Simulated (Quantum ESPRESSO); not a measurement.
# Tuning the work function of W(110), part 2 of 10

Wanted: work-function changes of W(110) along a row of adsorbates.

Quantum ESPRESSO 7.5; plane-wave DFT, PBE, GBRV ultrasoft pseudopotentials.

So far. Step 2 (Relaxing the ions, clean face, with nosym = False): The message: “checkallsym (1): some of the original symmetry operations not satisfied”. The slab starts symmetric, and holding atoms on one side alone breaks that symmetry at the first step; without symmetry the check falls away, at the price of more k points. Step 3 (Relaxation with pw.x, clean face): The relaxation lowers the energy by 3 meV an atom. On the free atoms the largest force ends at 0.023 eV/Å.

## 4. Self-consistent run, clean face

Open boundaries by another road: assume_isolated = 'esm' with bc1, the slab centred on z = 0.

clean.esm.in

```
&control
  prefix = 'clean.esm'
  outdir = './out'
  pseudo_dir = './pseudo'
  calculation = 'scf'
  tprnfor = .true.
/
&system
  ibrav = 0
  nat = 5
  ntyp = 1
  ecutwfc = 40
  ecutrho = 200
  occupations = 'smearing'
  smearing = 'mv'
  degauss = 0.02
  assume_isolated = 'esm'
  esm_bc = 'bc1'
/
&electrons
  conv_thr = 1e-07
  mixing_beta = 0.4
  electron_maxstep = 120
  mixing_mode = 'local-TF'
/
ATOMIC_SPECIES
  W   183.8400  w_pbe_v1.2.uspp.F.UPF
CELL_PARAMETERS angstrom
  2.23445742854949 -1.58000000000000 0.00000000000000
  2.23445742854949 1.58000000000000 0.00000000000000
  0.00000000000000 0.00000000000000 24.93782971419796
ATOMIC_POSITIONS crystal
  W   0.000000000000 0.000000000000 -0.179050911800
  W   0.500000000000 0.500000000000 -0.089449793500
  W   0.000000000000 0.000000000000 0.000151324700
  W   0.499999991500 0.500000012200 0.091288206900
  W   -0.000000043400 0.000000043300 0.179050911800
K_POINTS automatic
  10 10 1 0 0 0
```

Launch:

```sh
> OMP_NUM_THREADS=1 mpirun -n 4 pw.x -nk 4 -in clean.esm.in > clean.esm.out
```

Output:

```text
[banner, memory and clock lines left out]
Program PWSCF v.7.5 starts
[citation notice left out]

[...]
Message from routine setup:
[...]
bravais-lattice index     =            0
     lattice parameter (alat)  =       5.1715  a.u.
     unit-cell volume          =    1188.2681 (a.u.)^3
     number of atoms/cell      =            5
     number of atomic types    =            1
     number of electrons       =        70.00
     number of Kohn-Sham states=           42
     kinetic-energy cutoff     =      40.0000  Ry
     charge density cutoff     =     200.0000  Ry
     scf convergence threshold =      1.0E-07
     mixing beta               =       0.4000
     number of iterations used =            8  local-TF  mixing
     Exchange-correlation= SLA  PW   PBE  PBE
                           (   1   4   3   4   0   0   0)

     Effective Screening Medium Method
     Boundary Conditions: Vacuum-Slab-Vacuum
     total charge in unit cell        =   0.0000
     grid points for fit at edges     =        4

[...]
PseudoPot. # 1 for W  read from file:
     ./pseudo/w_pbe_v1.2.uspp.F.UPF
     Pseudo is Ultrasoft + core correction, Zval = 14.0
     Generated by new atomic code, or converted to UPF format
     Using radial grid of  923 points,  8 beta functions with:
                l(1) =   0
                l(2) =   0
                l(3) =   0
                l(4) =   1
                l(5) =   1
                l(6) =   2
                l(7) =   2
                l(8) =   3
     Q(r) pseudized with  6 coefficients,  rinner =    1.350   1.350   1.350
                                                       1.350   1.350   1.350
                                                       1.350

     atomic species   valence    mass     pseudopotential
     W                14.00   183.84000     W ( 1.00)

      4 Sym. Ops. (no inversion) found

[...]
number of k points=    31  Marzari-Vanderbilt smearing, width (Ry)=  0.0200
[...]
Dense  grid:    56799 G-vectors     FFT dimensions: (  24,  24, 216)

     Smooth grid:    40549 G-vectors     FFT dimensions: (  24,  24, 192)

     Initial potential from superposition of free atoms

     starting charge      69.4983, renormalised to      70.0000

     negative rho (up, down):  3.197E-01 0.000E+00
     Starting wfcs are   65 randomized atomic wfcs

     per-process dynamical memory:    69.9 Mb

     Self-consistent Calculation

     iteration #  1     ecut=    40.00 Ry     beta= 0.40
     Davidson diagonalization with overlap
     ethr =  1.00E-02,  avg # of iterations =  1.7

     Threshold (ethr) on eigenvalues was too large:
     Diagonalizing with lowered threshold

     Davidson diagonalization with overlap
     ethr =  7.47E-04,  avg # of iterations =  5.4

     negative rho (up, down):  3.192E-01 0.000E+00

     total energy              =    -795.51437660 Ry
     estimated scf accuracy    <       0.72641961 Ry

     iteration #  2     ecut=    40.00 Ry     beta= 0.40
[...]
negative rho (up, down):  3.201E-01 0.000E+00

[...]
total energy              =    -795.42566815 Ry
     estimated scf accuracy    <       0.36576030 Ry

     iteration #  3     ecut=    40.00 Ry     beta= 0.40
[...]
negative rho (up, down):  3.259E-01 0.000E+00

[...]
total energy              =    -795.43351894 Ry
     estimated scf accuracy    <       0.04313358 Ry

     iteration #  4     ecut=    40.00 Ry     beta= 0.40
[...]
negative rho (up, down):  3.279E-01 0.000E+00

[...]
total energy              =    -795.46940150 Ry
     estimated scf accuracy    <       0.01823293 Ry

     iteration #  5     ecut=    40.00 Ry     beta= 0.40
[...]
negative rho (up, down):  3.357E-01 0.000E+00

[...]
total energy              =    -795.47207751 Ry
     estimated scf accuracy    <       0.00537710 Ry

     iteration #  6     ecut=    40.00 Ry     beta= 0.40
[...]
c_bands:  1 eigenvalues not converged
     c_bands:  1 eigenvalues not converged
[...]
negative rho (up, down):  3.354E-01 0.000E+00

[...]
total energy              =    -795.47462232 Ry
     estimated scf accuracy    <       0.00419972 Ry

[...]
iteration # 21     ecut=    40.00 Ry     beta= 0.40
[...]
negative rho (up, down):  3.321E-01 0.000E+00

[...]
total energy              =    -795.46992637 Ry
     estimated scf accuracy    <       0.00000017 Ry

     iteration # 22     ecut=    40.00 Ry     beta= 0.40
[...]
negative rho (up, down):  3.321E-01 0.000E+00

[...]
total energy              =    -795.46992380 Ry
     estimated scf accuracy    <       0.00000012 Ry

     iteration # 23     ecut=    40.00 Ry     beta= 0.40
[...]
negative rho (up, down):  3.322E-01 0.000E+00

[...]
total energy              =    -795.46989808 Ry
     estimated scf accuracy    <       0.00000010 Ry

     iteration # 24     ecut=    40.00 Ry     beta= 0.40
[...]
negative rho (up, down):  3.322E-01 0.000E+00

[...]
End of self-consistent calculation

          k = 0.0000 0.0000 0.0000 (  5029 PWs)   bands (ev):

   -79.1720 -79.1360 -79.0780 -78.9070 -78.8770 -43.9194 -43.6790 -43.3230
   -43.1149 -43.0127 -42.9808 -42.8408 -42.7888 -42.7863 -42.7752 -42.7560
   -42.6072 -42.5793 -42.4395 -42.4196 -14.2425 -13.1669 -11.8427 -11.1056
   -11.0626  -8.4073  -7.9534  -7.2381  -6.6959  -6.5889  -6.3790  -6.3057
    -6.2105  -6.1334  -5.7843  -5.0428  -4.7443  -4.3277  -3.2895  -3.1405
    -3.0226  -2.9592

          k = 0.0612 0.0866 0.0000 (  5065 PWs)   bands (ev):

   -79.1631 -79.1289 -79.0733 -78.9011 -78.8712 -43.8871 -43.6695 -43.3599
   -43.1514 -43.0574 -43.0110 -42.8516 -42.8302 -42.8256 -42.8155 -42.7889
   -42.6524 -42.6224 -42.4817 -42.4616 -13.8926 -12.8385 -11.5139 -10.7540
   -10.7049  -8.3306  -7.9066  -7.2128  -6.9944  -6.7451  -6.5703  -6.4578
    -6.3836  -5.9233  -5.5039  -5.4283  -4.8870  -4.3910  -3.5172  -3.4110
    -3.0634  -3.0228

[...]
the Fermi energy is    -4.8633 ev

!    total energy              =    -795.46989407 Ry
     estimated scf accuracy    <       0.00000004 Ry
     smearing contrib. (-TS)   =      -0.00184449 Ry
     internal energy E=F+TS    =    -795.46804958 Ry

     The total energy is F=E-TS. E is the sum of the following terms:
     one-electron contribution =   16929.28416606 Ry
     hartree contribution      =   -8492.93105284 Ry
     xc contribution           =    -206.00690692 Ry
     ewald contribution        =   -9025.81425588 Ry

     convergence has been achieved in  24 iterations

     negative rho (up, down):  3.322E-01 0.000E+00

     Forces acting on atoms (cartesian axes, Ry/au):

     atom    1 type  1   force =     0.00000000    0.00000000    0.01346025
     atom    2 type  1   force =     0.00000000    0.00000000   -0.02622789
     atom    3 type  1   force =     0.00000000    0.00000000    0.01242196
     atom    4 type  1   force =     0.00000000    0.00000000   -0.00022471
     atom    5 type  1   force =     0.00000000    0.00000000    0.00105037

     Total force =     0.032008     Total SCF correction =     0.002086

[...]
```

The job ended after 2.1 min (4 MPI ranks of Arm Neoverse V1, shared host; peak memory 0.67 GiB; 8.2 min of CPU time).

This step gave:

```
free energy                                                    : -10822.9193 eV
Fermi energy                                                   : -4.863 eV
vacuum line at the lower end of the cell, over the Fermi level : 4.885 eV
vacuum line at the upper end of the cell, over the Fermi level : 4.842 eV
```

The potential energy, planar mean oscillates, so the rows of the table below give means over windows of 2.2 Å about each position, cut where the curve ends. Its maxima inside the range that stand out by 2 % of the span (Å: eV): -3.4: -2.82, -1.1: -3.07, 1.1: -2.65, 3.4: -3.30. Its minima: -4.5: -15.3, -2.2: -15.9, 0.0: -15.8, 2.3: -15.9, 4.5: -15.2.

Electrostatic potential energy of an electron; zero at the Fermi level. The potential energy, planar mean by z; means over each step:

```
 z (Å)  potential energy, planar mean (eV)
-11.37                                4.88
 -9.17                                4.88
 -6.97                                4.42
 -4.77                               -8.57
 -2.57                               -9.86
 -0.37                               -9.86
  1.83                               -9.72
  4.03                               -9.66
  6.23                                2.20
  8.43                                4.83
 10.63                                4.84
```

The vacuum levels are read from the outermost 0.7 Å of the cell on either side.

The run needed 24 iterations to bring the estimated error under 1e-07 Ry; the largest force on any atom, held or free, is 0.67 eV/Å.

Inside the slab this potential holds the local part of the pseudopotentials, which can be repulsive at the nuclei; only its value in the vacuum has a meaning of its own.

## 5. Projections on atomic orbitals, clean face

projwfc.x splits the states by atom and orbital; the spilling says how much the atomic basis misses.

clean.pdos.in

```
&projwfc
  prefix = 'clean.esm'
  outdir = './out'
  filpdos = 'clean.pdos'
  Emin = -12.863
  Emax = -0.863
  DeltaE = 0.1
  ngauss = 0
  degauss = 0.01
/
```

Launch:

```sh
> OMP_NUM_THREADS=1 mpirun -n 4 projwfc.x -in clean.pdos.in > clean.pdos.out
```

Output:

```text
[banner, memory and clock lines left out]
Program PROJWFC v.7.5 starts

          URL

     ./out/clean.esm.save/

     IMPORTANT: XC functional enforced from input :
     Exchange-correlation= PBE
                           (   1   4   3   4   0   0   0)
     Any further DFT definition will be discarded
     Please, verify this is what you really want

     negative rho (up, down):  3.322E-01 0.000E+00

     Gaussian broadening (read from input): ngauss,degauss=   0    0.010000

     Calling projwave ....
     one sub-group per band group will be used

     linear algebra parallelized on   4 procs

  Problem Sizes
  natomwfc =           65
  nx       =           33
  nbnd     =           42
  nkstot   =           31
  npwx     =         1381
  nkb      =          130

     Atomic states used for projection
     (read from pseudopotential files):

     state #   1: atom   1 (W  ), wfc  1 (l=0 m= 1)
     state #   2: atom   1 (W  ), wfc  2 (l=1 m= 1)
     state #   3: atom   1 (W  ), wfc  2 (l=1 m= 2)
     state #   4: atom   1 (W  ), wfc  2 (l=1 m= 3)
     state #   5: atom   1 (W  ), wfc  3 (l=2 m= 1)
     state #   6: atom   1 (W  ), wfc  3 (l=2 m= 2)
     state #   7: atom   1 (W  ), wfc  3 (l=2 m= 3)
     state #   8: atom   1 (W  ), wfc  3 (l=2 m= 4)
     state #   9: atom   1 (W  ), wfc  3 (l=2 m= 5)
     state #  10: atom   1 (W  ), wfc  4 (l=0 m= 1)
     state #  11: atom   1 (W  ), wfc  5 (l=1 m= 1)
     state #  12: atom   1 (W  ), wfc  5 (l=1 m= 2)
     state #  13: atom   1 (W  ), wfc  5 (l=1 m= 3)
     state #  14: atom   2 (W  ), wfc  1 (l=0 m= 1)
     state #  15: atom   2 (W  ), wfc  2 (l=1 m= 1)
     state #  16: atom   2 (W  ), wfc  2 (l=1 m= 2)
     state #  17: atom   2 (W  ), wfc  2 (l=1 m= 3)
     state #  18: atom   2 (W  ), wfc  3 (l=2 m= 1)
     state #  19: atom   2 (W  ), wfc  3 (l=2 m= 2)
     state #  20: atom   2 (W  ), wfc  3 (l=2 m= 3)
     state #  21: atom   2 (W  ), wfc  3 (l=2 m= 4)
     state #  22: atom   2 (W  ), wfc  3 (l=2 m= 5)
     state #  23: atom   2 (W  ), wfc  4 (l=0 m= 1)
     state #  24: atom   2 (W  ), wfc  5 (l=1 m= 1)
     state #  25: atom   2 (W  ), wfc  5 (l=1 m= 2)
     state #  26: atom   2 (W  ), wfc  5 (l=1 m= 3)
     state #  27: atom   3 (W  ), wfc  1 (l=0 m= 1)
     state #  28: atom   3 (W  ), wfc  2 (l=1 m= 1)
     state #  29: atom   3 (W  ), wfc  2 (l=1 m= 2)
     state #  30: atom   3 (W  ), wfc  2 (l=1 m= 3)
     state #  31: atom   3 (W  ), wfc  3 (l=2 m= 1)
     state #  32: atom   3 (W  ), wfc  3 (l=2 m= 2)
     state #  33: atom   3 (W  ), wfc  3 (l=2 m= 3)
     state #  34: atom   3 (W  ), wfc  3 (l=2 m= 4)
     state #  35: atom   3 (W  ), wfc  3 (l=2 m= 5)
     state #  36: atom   3 (W  ), wfc  4 (l=0 m= 1)
     state #  37: atom   3 (W  ), wfc  5 (l=1 m= 1)
     state #  38: atom   3 (W  ), wfc  5 (l=1 m= 2)
     state #  39: atom   3 (W  ), wfc  5 (l=1 m= 3)
     state #  40: atom   4 (W  ), wfc  1 (l=0 m= 1)
     state #  41: atom   4 (W  ), wfc  2 (l=1 m= 1)
     state #  42: atom   4 (W  ), wfc  2 (l=1 m= 2)
     state #  43: atom   4 (W  ), wfc  2 (l=1 m= 3)
     state #  44: atom   4 (W  ), wfc  3 (l=2 m= 1)
     state #  45: atom   4 (W  ), wfc  3 (l=2 m= 2)
     state #  46: atom   4 (W  ), wfc  3 (l=2 m= 3)
     state #  47: atom   4 (W  ), wfc  3 (l=2 m= 4)
     state #  48: atom   4 (W  ), wfc  3 (l=2 m= 5)
     state #  49: atom   4 (W  ), wfc  4 (l=0 m= 1)
     state #  50: atom   4 (W  ), wfc  5 (l=1 m= 1)
     state #  51: atom   4 (W  ), wfc  5 (l=1 m= 2)
     state #  52: atom   4 (W  ), wfc  5 (l=1 m= 3)
     state #  53: atom   5 (W  ), wfc  1 (l=0 m= 1)
     state #  54: atom   5 (W  ), wfc  2 (l=1 m= 1)
     state #  55: atom   5 (W  ), wfc  2 (l=1 m= 2)
     state #  56: atom   5 (W  ), wfc  2 (l=1 m= 3)
     state #  57: atom   5 (W  ), wfc  3 (l=2 m= 1)
     state #  58: atom   5 (W  ), wfc  3 (l=2 m= 2)
     state #  59: atom   5 (W  ), wfc  3 (l=2 m= 3)
     state #  60: atom   5 (W  ), wfc  3 (l=2 m= 4)
     state #  61: atom   5 (W  ), wfc  3 (l=2 m= 5)
     state #  62: atom   5 (W  ), wfc  4 (l=0 m= 1)
     state #  63: atom   5 (W  ), wfc  5 (l=1 m= 1)
     state #  64: atom   5 (W  ), wfc  5 (l=1 m= 2)
     state #  65: atom   5 (W  ), wfc  5 (l=1 m= 3)

[... projections of each state ...]
Lowdin Charges:

     Atom #   1: total charge =  13.9802, s =  2.4054,
     Atom #   1: total charge =  13.9802, p =  6.9446, pz=  2.2512, px=  2.3497, py=  2.3436,
     Atom #   1: total charge =  13.9802, d =  4.6303, dz2=  0.8399, dxz=  0.8151, dyz=  1.0046, dx2-y2=  0.8511, dxy=  1.1196,
     Atom #   2: total charge =  13.9887, s =  2.3003,
     Atom #   2: total charge =  13.9887, p =  7.0386, pz=  2.3556, px=  2.3349, py=  2.3481,
     Atom #   2: total charge =  13.9887, d =  4.6498, dz2=  0.9917, dxz=  0.7475, dyz=  1.0516, dx2-y2=  0.8118, dxy=  1.0472,
     Atom #   3: total charge =  13.9973, s =  2.2986,
     Atom #   3: total charge =  13.9973, p =  7.0248, pz=  2.3430, px=  2.3402, py=  2.3416,
     Atom #   3: total charge =  13.9973, d =  4.6738, dz2=  0.9814, dxz=  0.7467, dyz=  1.0788, dx2-y2=  0.8294, dxy=  1.0376,
     Atom #   4: total charge =  13.9890, s =  2.3001,
     Atom #   4: total charge =  13.9890, p =  7.0366, pz=  2.3544, px=  2.3348, py=  2.3473,
     Atom #   4: total charge =  13.9890, d =  4.6523, dz2=  0.9888, dxz=  0.7515, dyz=  1.0537, dx2-y2=  0.8131, dxy=  1.0451,
     Atom #   5: total charge =  13.9805, s =  2.4012,
     Atom #   5: total charge =  13.9805, p =  6.9422, pz=  2.2481, px=  2.3503, py=  2.3439,
     Atom #   5: total charge =  13.9805, d =  4.6371, dz2=  0.8417, dxz=  0.8162, dyz=  1.0161, dx2-y2=  0.8507, dxy=  1.1124,
     Spilling Parameter:   0.0009

Note: The following floating-point exceptions are signalling: IEEE_DIVIDE_BY_ZERO IEEE_UNDERFLOW_FLAG
Note: The following floating-point exceptions are signalling: IEEE_DIVIDE_BY_ZERO IEEE_UNDERFLOW_FLAG
Note: The following floating-point exceptions are signalling: IEEE_DIVIDE_BY_ZERO IEEE_UNDERFLOW_FLAG
Note: The following floating-point exceptions are signalling: IEEE_DIVIDE_BY_ZERO IEEE_UNDERFLOW_FLAG
```

Wall time 1.9 s (4 MPI ranks); peak memory 0.12 GiB.

Numbers from this step:

| Property | Result |
| --- | --- |
| spilling of the projection | 9.00e-4 |

Projected DOS an atom over height of the atomic layer and energy from the Fermi level. Columns are the atomic layers from the bottom up.

Ten even steps from '0' (0.05 states/eV) to '9' (1.77 states/eV), each cell a mean:
```
55455
53335
53435
72227
50105
51114
94449
86759
55655
77766
79897
37873
12121
46464
35453
26562
13431
12321
01110
00000
00000
00000
```
Columns: height of the atomic layer (Å) from -4.47 to 4.47; rows upwards: energy from the Fermi level (eV) from -8.00 to 1.40.

The atomic orbitals miss 0.1 % of the occupied states; for empty states the projections can miss much more.

(Continued in part 3 of 10.)

[Logs are printed without paths, hosts, clocks, repeated set-up lines and the standing remarks that a program may print on its own settings, such as how far it seeks lower states.]

[Hosts, paths, dates, database ids (printed as entryN), source tags and the programs' standing remarks are cut or masked in the printed files.]

[Maps of the electrostatic potential energy from the unnamed code leave out the sawtooth potential of an applied field or a dipole correction, so their vacuum need not be flat; planar profiles and work functions include it.]
